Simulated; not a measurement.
# Ir(100) / 2 layers LiF / Ir(100) under bias, part 2 of 2

How much leaks through the barrier in Ir(100) / 2 layers LiF / Ir(100)?

unnamed code; plane-wave DFT, PBE+D3(BJ), PAW files; relaxation of a short slab with its lowest layers held; PAW set soft_1 (the session's first sound run).

So far. Step 2 (Relaxing the junction's middle): The largest force component on a free atom ends at 0.022 eV/Å, under the tolerance of 0.03, after 6 steps.

### Step 3. Current against voltage

Bulk layers are now laid under and over the relaxed middle, so that the leads repeat exactly. The density is solved on a 7×7 mesh with one point along the slab's normal, since vacuum closes the cell; the transmission takes a finer 20×20 mesh, because tunnelling weighs small parts of the zone. The current is taken at 300 K, and the energy step of 0.036 eV resolves that Fermi function; the density is filled with the wider smearing of 0.1 eV, which the coarser mesh needs. The outer part of each lead acts as a reservoir.

This step: plane-wave DFT, PBE, PAW files; density and current solved under bias between two reservoirs (Landauer), middle relaxed in a short slab, bulk layers laid on; PAW set soft_1.

System of this step: Ir(100) / 2 layers LiF / Ir(100). The cell holds 29 atoms: 25 Ir, 2 F and 2 Li. Its edges and angles: a = 2.715 Å, b = 2.715 Å, c = 65.505 Å, α = 90.0°, β = 90.0°, γ = 90.0°. It derives from LiF and Ir. Regions: left lead, 13 atoms (13 Ir); barrier, 4 atoms (2 F and 2 Li); right lead, 12 atoms (12 Ir). Vacuum lies along c.

input.yaml

```yaml
crystal:
  lattice:
    - [2.7148657757, 0.0, 0.0]
    - [0.0, 2.7148657757, 0.0]
    - [0.0, 0.0, 65.5048364216]
  atoms:
    - { symbol: Ir, position: [0.0, 0.0, 0.1068623385] }
    - { symbol: Ir, position: [0.5, 0.5, 0.1361685715] }
    - { symbol: Ir, position: [0.0, 0.0, 0.1654748045] }
    - { symbol: Ir, position: [0.5, 0.5, 0.1947810375] }
    - { symbol: Ir, position: [0.0, 0.0, 0.2240872705] }
    - { symbol: Ir, position: [0.5, 0.5, 0.2533935035] }
    - { symbol: Ir, position: [0.0, 0.0, 0.2826997366] }
    - { symbol: Ir, position: [0.5, 0.5, 0.3120059696] }
    - { symbol: Ir, position: [0.0, 0.0, 0.3413122026] }
    - { symbol: Ir, position: [0.5, 0.5, 0.3706184356] }
    - { symbol: Ir, position: [0.0, 0.0, 0.3999246686] }
    - { symbol: Ir, position: [0.5, 0.5, 0.4294756003] }
    - { symbol: Ir, position: [0.0, 0.0, 0.4576840503] }
    - { symbol: F, position: [0.0, 0.0, 0.4991591246] }
    - { symbol: Li, position: [0.5, 0.5, 0.4984046023] }
    - { symbol: F, position: [0.5, 0.5, 0.5306110284] }
    - { symbol: Li, position: [0.0, 0.0, 0.5312644095] }
    - { symbol: Ir, position: [0.5, 0.5, 0.5719276016] }
    - { symbol: Ir, position: [0.0, 0.0, 0.6000753314] }
    - { symbol: Ir, position: [0.5, 0.5, 0.6293815644] }
    - { symbol: Ir, position: [0.0, 0.0, 0.6586877974] }
    - { symbol: Ir, position: [0.5, 0.5, 0.6879940304] }
    - { symbol: Ir, position: [0.0, 0.0, 0.7173002634] }
    - { symbol: Ir, position: [0.5, 0.5, 0.7466064965] }
    - { symbol: Ir, position: [0.0, 0.0, 0.7759127295] }
    - { symbol: Ir, position: [0.5, 0.5, 0.8052189625] }
    - { symbol: Ir, position: [0.0, 0.0, 0.8345251955] }
    - { symbol: Ir, position: [0.5, 0.5, 0.8638314285] }
    - { symbol: Ir, position: [0.0, 0.0, 0.8931376615] }
kpoints:
  mp_grid: { grid: [7, 7, 1] }
hamiltonian:
  xc: pbe
  pseudopotentials: { kind: paw, paw: { folder: soft_1 } }
scf:
  occupations: { method: fermi_dirac, width: 0.1 }
  max_iter: 80
output:
  current_voltage:
    leads: [[4, 6], [23, 25]]
    bias: [0.25, 0.5, 1.0]
    kmesh: [20, 20]
    de: 0.036
    electrode_ends: [12, 17]
  write_potential: true
  write_density: true
  volumetric_format: npy
  elf: true
```

Launch:

```bash
$ dft run input.yaml --threads 4 --pin off --max-ram 15360MiB --backend cpu --events-out ev --progress --plain --runs-dir out
```

Numbers of over 12 decimals in the logs are rounded to 6 here.

Log:

```text
[...]
Crystal: 29 atoms, lattice volume = 482.803 Å³
Basis set: ecut = 420 eV, 9631 PW (Γ)
Bands: 267, of which v1, the nominal top of the filled ones, is band 223 counted from 1 (222 counted from 0)
Symmetry: 8 space group operations
[...]
k-points: 10 of 49
[...]
SCF iter   1: F=—  HF=-300453.054711 eV  |F-HF|=—  |Δ(HF+E_count)|=         —  Δρ=5.62e-2  dr2=1.09e2  ethr=3.10e-3  ⟨swp⟩=7.1  Hψ=10216  notcnv=0  defer=50
[...]
SCF iter  12: F=-300448.404148 eV  HF=-300448.404148 eV  |F-HF|=8.56e-9  |Δ(HF+E_count)|=   1.00e-8  Δρ=6.15e-7  dr2=1.12e-8  ethr=2.25e-11  ⟨swp⟩=12.4  Hψ=8296  notcnv=0
SCF 1 converged in 12 iterations: F = -300448.404148 eV  dr2 = 1.12e-8
[...]
bias +0 V, iteration  1: dr2 1.22e-1 eV, mean Fermi level 18.0850 eV
bias +0 V, iteration  2: dr2 4.60e-3 eV, mean Fermi level 18.0890 eV
bias +0 V, iteration  3: dr2 3.13e-4 eV, mean Fermi level 18.0870 eV
bias +0 V, iteration  4: dr2 2.74e-5 eV, mean Fermi level 18.0872 eV
bias +0 V, iteration  5: dr2 3.93e-6 eV, mean Fermi level 18.0874 eV
bias +0 V, iteration  6: dr2 1.34e-7 eV, mean Fermi level 18.0874 eV
bias +0 V, iteration  7: dr2 7.49e-9 eV, mean Fermi level 18.0874 eV
bias +0.25 V, iteration  1: dr2 1.63e2 eV, mean Fermi level 18.0833 eV
bias +0.25 V, iteration  2: dr2 2.79e1 eV, mean Fermi level 18.0852 eV
bias +0.25 V, iteration  3: dr2 1.48e-1 eV, mean Fermi level 18.0837 eV
bias +0.25 V, iteration  4: dr2 1.57e-3 eV, mean Fermi level 18.0839 eV
bias +0.25 V, iteration  5: dr2 9.53e-5 eV, mean Fermi level 18.0838 eV
bias +0.25 V, iteration  6: dr2 3.00e-5 eV, mean Fermi level 18.0838 eV
bias +0.25 V, iteration  7: dr2 6.63e-6 eV, mean Fermi level 18.0838 eV
bias +0.25 V, iteration  8: dr2 4.18e-7 eV, mean Fermi level 18.0838 eV
bias +0.25 V, iteration  9: dr2 3.44e-8 eV, mean Fermi level 18.0838 eV
bias +0.5 V, iteration  1: dr2 9.81e-5 eV, mean Fermi level 18.0807 eV
bias +0.5 V, iteration  2: dr2 2.14e-5 eV, mean Fermi level 18.0804 eV
bias +0.5 V, iteration  3: dr2 1.35e-5 eV, mean Fermi level 18.0804 eV
bias +0.5 V, iteration  4: dr2 2.51e-7 eV, mean Fermi level 18.0804 eV
bias +0.5 V, iteration  5: dr2 5.57e-7 eV, mean Fermi level 18.0804 eV
bias +0.5 V, iteration  6: dr2 1.09e-7 eV, mean Fermi level 18.0805 eV
bias +0.5 V, iteration  7: dr2 2.56e-9 eV, mean Fermi level 18.0805 eV
bias +1 V, iteration  1: dr2 1.99e-4 eV, mean Fermi level 18.0743 eV
bias +1 V, iteration  2: dr2 7.80e-5 eV, mean Fermi level 18.0731 eV
bias +1 V, iteration  3: dr2 3.23e-5 eV, mean Fermi level 18.0728 eV
bias +1 V, iteration  4: dr2 1.00e-6 eV, mean Fermi level 18.0726 eV
bias +1 V, iteration  5: dr2 3.77e-7 eV, mean Fermi level 18.0726 eV
bias +1 V, iteration  6: dr2 3.63e-8 eV, mean Fermi level 18.0726 eV
transmission: 337 of 3366 steps passed
transmission: 677 of 3366 steps passed
[...]
transmission: 3366 of 3366 steps passed
WARN: The output density's exchange-correlation potential varies sharply where the density is thin. Do not read a vacuum level from v_tot or v_xc, or from such a field of the output density. On a cell that repeats whose density bears no net charge and no dipole along the vacuum's axis use v_es (v_loc + v_h of the components); under efield.dipole_correction with no amplitude use v_es + v_field, which holds any externa [...]
SCF converged after 12 iterations
Free energy (F): -300448.404148 eV
[...]
Internal energy: -300447.682560 eV  (E = F + TS)
E sigma→0 (E₀):  -300448.043354 eV
Entropy (-TS):   -0.721587 eV (-24.882 meV/atom)
Fermi energy:    18.086891 eV
[...]
--- Band table (eV; the first three rows and the last of 10) ---
  k-point 0: bands = [... 219 lower, 17.4969, 17.5697, 17.5913, 17.7115, 17.7115, 17.7396, 17.7872, 17.8671, ... 40 higher]
  k-point 1: bands = [... 219 lower, 17.1225, 17.2167, 17.2220, 17.2946, 17.3663, 17.4498, 17.5174, 17.5739, ... 40 higher]
  k-point 2: bands = [... 219 lower, 17.4700, 17.5213, 17.5335, 17.5929, 17.6495, 17.6541, 17.6725, 17.7006, ... 40 higher]
  k-point 9: bands = [... 219 lower, 19.0852, 19.0861, 19.0884, 19.0969, 19.0979, 19.1097, 19.1239, 19.1405, ... 40 higher]
--- Current–voltage curve ---
  leads      : [4, 6] from 7.00 to 26.20 and [23, 25] from 39.31 to 58.50 Å, reservoirs outside 19.22 and 46.29
  electrodes : end at 29.98 and 37.46 Å
  density    : 303 bands, filled at a thermal energy of 1.000e-1 eV; current at 300 K
  bias (V)   current (A)   every other point   every other energy   edges, levels   drop (V)   electrons moved   misfit (meV)   iterations
        +0      0.0000e0            0.0000e0             0.0000e0        0.0000e0     +0.000            0.00e0           28.9   7
     +0.25     1.0944e-7           1.4914e-7            1.0938e-7       1.4033e-9     +0.248           2.03e-3           28.5   9
      +0.5     2.2260e-7           2.3650e-7            2.2449e-7       2.9252e-9     +0.497           4.08e-3           28.7   7
        +1     4.3031e-7           4.3370e-7            4.3029e-7       1.1536e-8     +0.993           8.22e-3           28.8   6
  At 0 V the conductance is 4.7070e-7 S, 6.3863e12 S/m².
```

Elapsed: 24 min, on 4 threads of Arm Neoverse V1, shared host; peak memory 3.8 GiB.

This run has no spin polarisation although its electron count is odd.

This step gave:

```
free energy                               : -300448.4041 eV
energy at zero smearing                   : -300448.0434 eV
Fermi energy                              : 18.09 eV
conductance at 0 V                        : 6.39e12 S/m²
conductance at 0 V per cell               : 0.006075 G₀
current at 0.25 V                         : 1.09e-7 A
voltage drop at 0.25 V                    : 0.2483 V
current at 0.5 V                          : 2.23e-7 A
voltage drop at 0.5 V                     : 0.4966 V
current at 1 V                            : 4.30e-7 A
voltage drop at 1 V                       : 0.9930 V
cell area                                 : 7.370 Å²
I/V at the lowest positive bias, per cell : 0.005650 G₀
```

Cell area 7.370 Å². Current through one cell, I against bias:

| bias (V) | current through one cell, I (nA) |
| --- | --- |
| 0.000 | 0 |
| 0.250 | 109 |
| 0.500 | 223 |
| 1.000 | 430 |

Curves for up to five of the biases; the window between the two Fermi levels is ±V/2. Table of transmission per spin, zone mean by energy, zero at the mean Fermi level; read off at these points:

| energy (eV) | 0 V | 0.25 V | 0.5 V | 1 V |
| --- | --- | --- | --- | --- |
| -0.792 | - | - | - | 0.00869 |
| -0.720 | - | - | - | 0.00791 |
| -0.648 | - | - | - | 0.0114 |
| -0.612 | - | - | - | 0.0105 |
| -0.540 | - | - | 0.0105 | 0.00906 |
| -0.468 | - | - | 0.0104 | 0.00722 |
| -0.396 | - | 0.0112 | 0.0107 | 0.00684 |
| -0.360 | - | 0.0109 | 0.00999 | 0.00724 |
| -0.288 | 0.0108 | 0.0102 | 0.00859 | 0.00912 |
| -0.216 | 0.0147 | 0.00839 | 0.00699 | 0.00602 |
| -0.180 | 0.0154 | 0.00751 | 0.00642 | 0.00616 |
| -0.144 | 0.0122 | 0.00727 | 0.00639 | 0.00626 |
| -0.108 | 0.00787 | 0.00697 | 0.00633 | 0.00629 |
| -0.036 | 0.00637 | 0.00554 | 0.00723 | 0.00595 |
| 0.000 | 0.00585 | 0.00530 | 0.00609 | 0.00567 |
| 0.036 | 0.00453 | 0.00516 | 0.00538 | 0.00500 |
| 0.108 | 0.00412 | 0.00496 | 0.00511 | 0.00467 |
| 0.144 | 0.00469 | 0.00383 | 0.00455 | 0.00463 |
| 0.216 | 0.00830 | 0.00363 | 0.00378 | 0.00483 |
| 0.288 | 0.00406 | 0.00403 | 0.00303 | 0.00403 |
| 0.360 | - | 0.00357 | 0.00317 | 0.00361 |
| 0.396 | - | 0.00302 | 0.00346 | 0.00328 |
| 0.468 | - | - | 0.00444 | 0.00276 |
| 0.540 | - | - | 0.00209 | 0.00241 |
| 0.612 | - | - | - | 0.00234 |
| 0.648 | - | - | - | 0.00267 |
| 0.720 | - | - | - | 0.00265 |
| 0.792 | - | - | - | 0.00200 |

Table of open channels of the leads at 0 V, zone mean by energy, zero at the Fermi level:

| energy (eV) | channels left | channels right |
| --- | --- | --- |
| -0.288 | 1.91 | 1.91 |
| -0.252 | 1.93 | 1.93 |
| -0.216 | 1.93 | 1.91 |
| -0.180 | 1.9 | 1.91 |
| -0.144 | 1.83 | 1.81 |
| -0.108 | 1.82 | 1.82 |
| -0.072 | 1.82 | 1.82 |
| -0.036 | 1.82 | 1.82 |
| 0.000 | 1.84 | 1.84 |
| 0.036 | 1.86 | 1.86 |
| 0.072 | 1.92 | 1.92 |
| 0.108 | 1.96 | 1.94 |
| 0.144 | 1.92 | 1.92 |
| 0.180 | 1.94 | 1.96 |
| 0.216 | 2.06 | 2.06 |
| 0.252 | 2.16 | 2.14 |
| 0.288 | 2.19 | 2.23 |

Hartree potential energy less that at 0 V, planar mean against z:

| z (Å) | 0.25 V (eV) | 0.5 V (eV) | 1 V (eV) |
| --- | --- | --- | --- |
| 0.0 | -0.00465 | -0.0105 | -0.0144 |
| 2.5 | 0.0542 | 0.108 | 0.218 |
| 5.0 | 0.110 | 0.220 | 0.440 |
| 7.5 | 0.121 | 0.243 | 0.484 |
| 10.0 | 0.121 | 0.243 | 0.485 |
| 12.5 | 0.121 | 0.243 | 0.485 |
| 15.0 | 0.121 | 0.243 | 0.484 |
| 17.5 | 0.121 | 0.242 | 0.482 |
| 20.0 | 0.121 | 0.242 | 0.484 |
| 22.5 | 0.121 | 0.243 | 0.484 |
| 25.0 | 0.121 | 0.242 | 0.484 |
| 27.5 | 0.121 | 0.243 | 0.484 |
| 30.0 | 0.121 | 0.243 | 0.485 |
| 32.5 | 0.0576 | 0.115 | 0.226 |
| 35.0 | -0.0678 | -0.136 | -0.274 |
| 37.5 | -0.128 | -0.257 | -0.515 |
| 40.0 | -0.129 | -0.257 | -0.515 |
| 42.5 | -0.128 | -0.256 | -0.513 |
| 45.0 | -0.128 | -0.255 | -0.512 |
| 47.5 | -0.127 | -0.253 | -0.508 |
| 50.0 | -0.128 | -0.255 | -0.511 |
| 52.5 | -0.128 | -0.256 | -0.513 |
| 55.0 | -0.128 | -0.256 | -0.514 |
| 57.5 | -0.128 | -0.256 | -0.514 |
| 60.0 | -0.126 | -0.252 | -0.500 |
| 62.5 | -0.0755 | -0.153 | -0.294 |
| 65.0 | -0.0166 | -0.0344 | -0.0614 |

ELF in the ca plane at fractional y = 0.000, with atoms of Ir and F and Li within 0.2 Å of it. It is the smooth field of the valence electrons, not physical close to the nuclei.

Values in units of 1e-1, 5 rows by 16 columns, each cell a mean:
```
2.7 5.3 4.2 2.1 3.5 5.5 3.2 5.1 7.5 2.1 4.4 0.9 2.4 2.6 5.1 4.5
3.0 3.4 2.9 3.0 2.9 3.7 2.6 2.3 4.5 0.5 0.3 1.2 3.5 3.0 3.3 3.0
3.2 3.1 3.0 3.3 2.9 3.3 2.9 0.7 1.1 0.2 0.3 1.2 3.9 3.0 3.0 3.0
2.8 4.2 3.2 2.7 3.0 4.6 2.6 3.6 6.5 0.9 0.5 1.1 3.1 2.9 4.0 3.5
2.8 5.2 4.5 1.8 3.6 5.2 3.5 5.3 7.0 2.7 7.0 0.8 2.2 2.6 5.2 4.9
```
Columns run along c (16.0 Å, from fractional 0.38 to 0.62 of the cell), rows up along a (2.7 Å). Atoms in or near the plane, at fractional coordinates: Ir at (0.40, 0.00), Ir at (0.46, 0.00), F at (0.50, 0.00), Li at (0.53, 0.00), Ir at (0.60, 0.00).

Valence density in the ca plane at fractional y = 0.000, with atoms of Ir and F and Li within 0.2 Å of it. It is the smooth field of the valence electrons, not physical close to the nuclei.

Ten steps, logarithmic in the rise over the least value, from '0' (0 e/Å³) to '9' (13 e/Å³), each cell a mean:
```
42112368986321124799742147974116740000112358
32222246775322223677631125652002310001122246
22222234443222222344321012221000000001222234
22232222332222222233210000000000000001232222
22222223332222222333310001110000000001222223
32222235664222223566531023432000100001222235
42212357886321224788741136863115630001112357
52111368997321125899852248984127850000111368
```
Columns run along c (16.0 Å, from fractional 0.36 to 0.60 of the cell), rows up along a (2.7 Å). Atoms in or near the plane, at fractional coordinates: Ir at (0.40, 0.00), Ir at (0.46, 0.00), F at (0.50, 0.00), Li at (0.53, 0.00), Ir at (0.60, 0.00).

Electrostatic potential energy in the ca plane at fractional y = 0.000, with atoms of Ir and F and Li within 0.2 Å of it. With pseudopotentials it is smooth inside the atoms' cores, unlike the true potential.

Values in eV, 5 rows by 16 columns, each cell a mean:
```
 19 -21 -36  17  -5   7   4   6  21  21   0 -48   4  19 -10 -45
 17   8   2  20  19  20  18  19  21  18  14  -3  15  17  12  -2
 16  16  15  21  21  21  20  21  21  17  17  13  17  16  17  13
 18  -2 -12  19  14  18  15  16  21  19  10 -21  12  18   5 -19
 19 -27 -43  16 -12   2  -2   2  21  21  -4 -53   0  20 -15 -50
```
Columns run along c (16.0 Å, from fractional 0.43 to 0.67 of the cell; values clipped at the 3rd and 97th percentile), rows up along a (2.7 Å). Atoms in or near the plane, at fractional coordinates: Ir at (0.46, 0.00), F at (0.50, 0.00), Li at (0.53, 0.00), Ir at (0.60, 0.00), Ir at (0.66, 0.00).

The biased cycles converged, and the potential of a lead differs from one period to the next by at most 29 meV, within some hundredths of an eV as wanted.

By hand: at 1 V the transmission averages 0.00554 per spin between −V/2 and V/2, so I ≈ G0 T V = 7.748×10⁻⁵ S × 0.00554 × 1 V = 4.3e-7 A, against 4.3e-7 A from the program's sum.

### Step 4. Differences of the sweep

This step: plane-wave DFT, PBE, PAW files; density and current solved under bias between two reservoirs (Landauer), differences of the sweep; PAW set soft_1.

dI/dV by differences against bias:

| bias (V) | dI/dV by differences (G0 a cell) |
| --- | --- |
| 0.125 | 0.00565 |
| 0.375 | 0.00584 |
| 0.750 | 0.00536 |

### Step 5. Outcome

| Quantity | Value |
| --- | --- |
| conductance at 0 V | 6.4e12 S/m² |
| current density at 0.25 V | 1.48e12 A/m² |
| current density at 0.5 V | 3.02e12 A/m² |
| current density at 1 V | 5.84e12 A/m² |
| voltage drop at 1 V | 0.993 V |

In words: The junction passes 5.8e12 A/m² at 1 V and has a conductance of 6.4e12 S/m² at 0 V. With 0.0061 G0 per surface cell the junction is in the tunnelling regime. 99.3 % of the bias falls between the cuts in the two leads at 1 V, the rest at the reservoirs. I/V changes by a factor of 0.98 from 0.25 to 1 V: the curve is close to ohmic. On every other k-point the current differs by up to 36 % (at 0.25 V), so the mesh isn't converged. A semilocal functional makes the barrier's gap too small, which is expected to leave the current too high. Spin-orbit coupling is left out, which matters for Ir. The LiF is strained by -4.6 % in plane.

[Logs are printed without paths, hosts, clocks, repeated set-up lines and the standing remarks that a program may print on its own settings, such as how far it seeks lower states.]

[Hosts, paths, dates, database ids (printed as entryN), source tags and the programs' standing remarks are cut or masked in the printed files.]
